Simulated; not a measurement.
# Calculated records

**VSi2N4 monolayer in a perpendicular field**

The cell holds 7 atoms: 4 N, 2 Si and 1 V. Cell: a = 2.862 Å, b = 2.862 Å, c = 24.843 Å, α = 90.0°, β = 90.0°, γ = 120.0°. Vacuum lies along c.

```
method                                     : plane-wave DFT, r2SCAN-D4, built-in PAW (and 1 further level or step)
program                                    : unnamed code
settings of one run                        : cutoff 500 eV, 18×18×1 k-mesh, smearing width 0.02585 eV, collinear spin, 1 layers, stack VSi2N4 monolayer, PAW set soft 2, starting moments 0 0 -0.06 0.81 -0.06 0 0 μB
cost                                       : 9 runs, 20 min in all on 4 threads of Arm Neoverse V2, shared host (the runs of this entry)
notes                                      : The run is spin-polarised, with a total moment of 1.00 μB a cell (absolute 1.29). The program’s warnings: stability check not made and xc potential rough in thin density. Semilocal functionals give gaps that are too small, and excitons are not included. The outer anions sit over the metal atoms, one of several polytypes of such layers and not the lowest for every compound.
gap without field                          : 0.669 eV
ionisation energy, upper face              : 5.76 eV
electron affinity, upper face              : 5.09 eV
equivalent conductor thickness, atoms held : 7.68 Å
```

The induced dipole equals that of a perfect conductor 7.68 Å thick, while the outer atoms lie 6.84 Å apart; an out-of-plane ε follows only once a thickness t is chosen, by 1 − 1/ε = 7.68 Å / t. The gap stays within 0.01 eV of 0.67 eV over the fields run, up to 0.3 V/Å in size.

[Logs are printed without paths, hosts, clocks, repeated set-up lines and the standing remarks that a program may print on its own settings, such as how far it seeks lower states.]

[Hosts, paths, dates, database ids (printed as entryN), source tags and the programs' standing remarks are cut or masked in the printed files.]

[Maps of the electrostatic potential energy from the program leave out the sawtooth potential of an applied field or a dipole correction, so their vacuum need not be flat; planar profiles and work functions include it.]
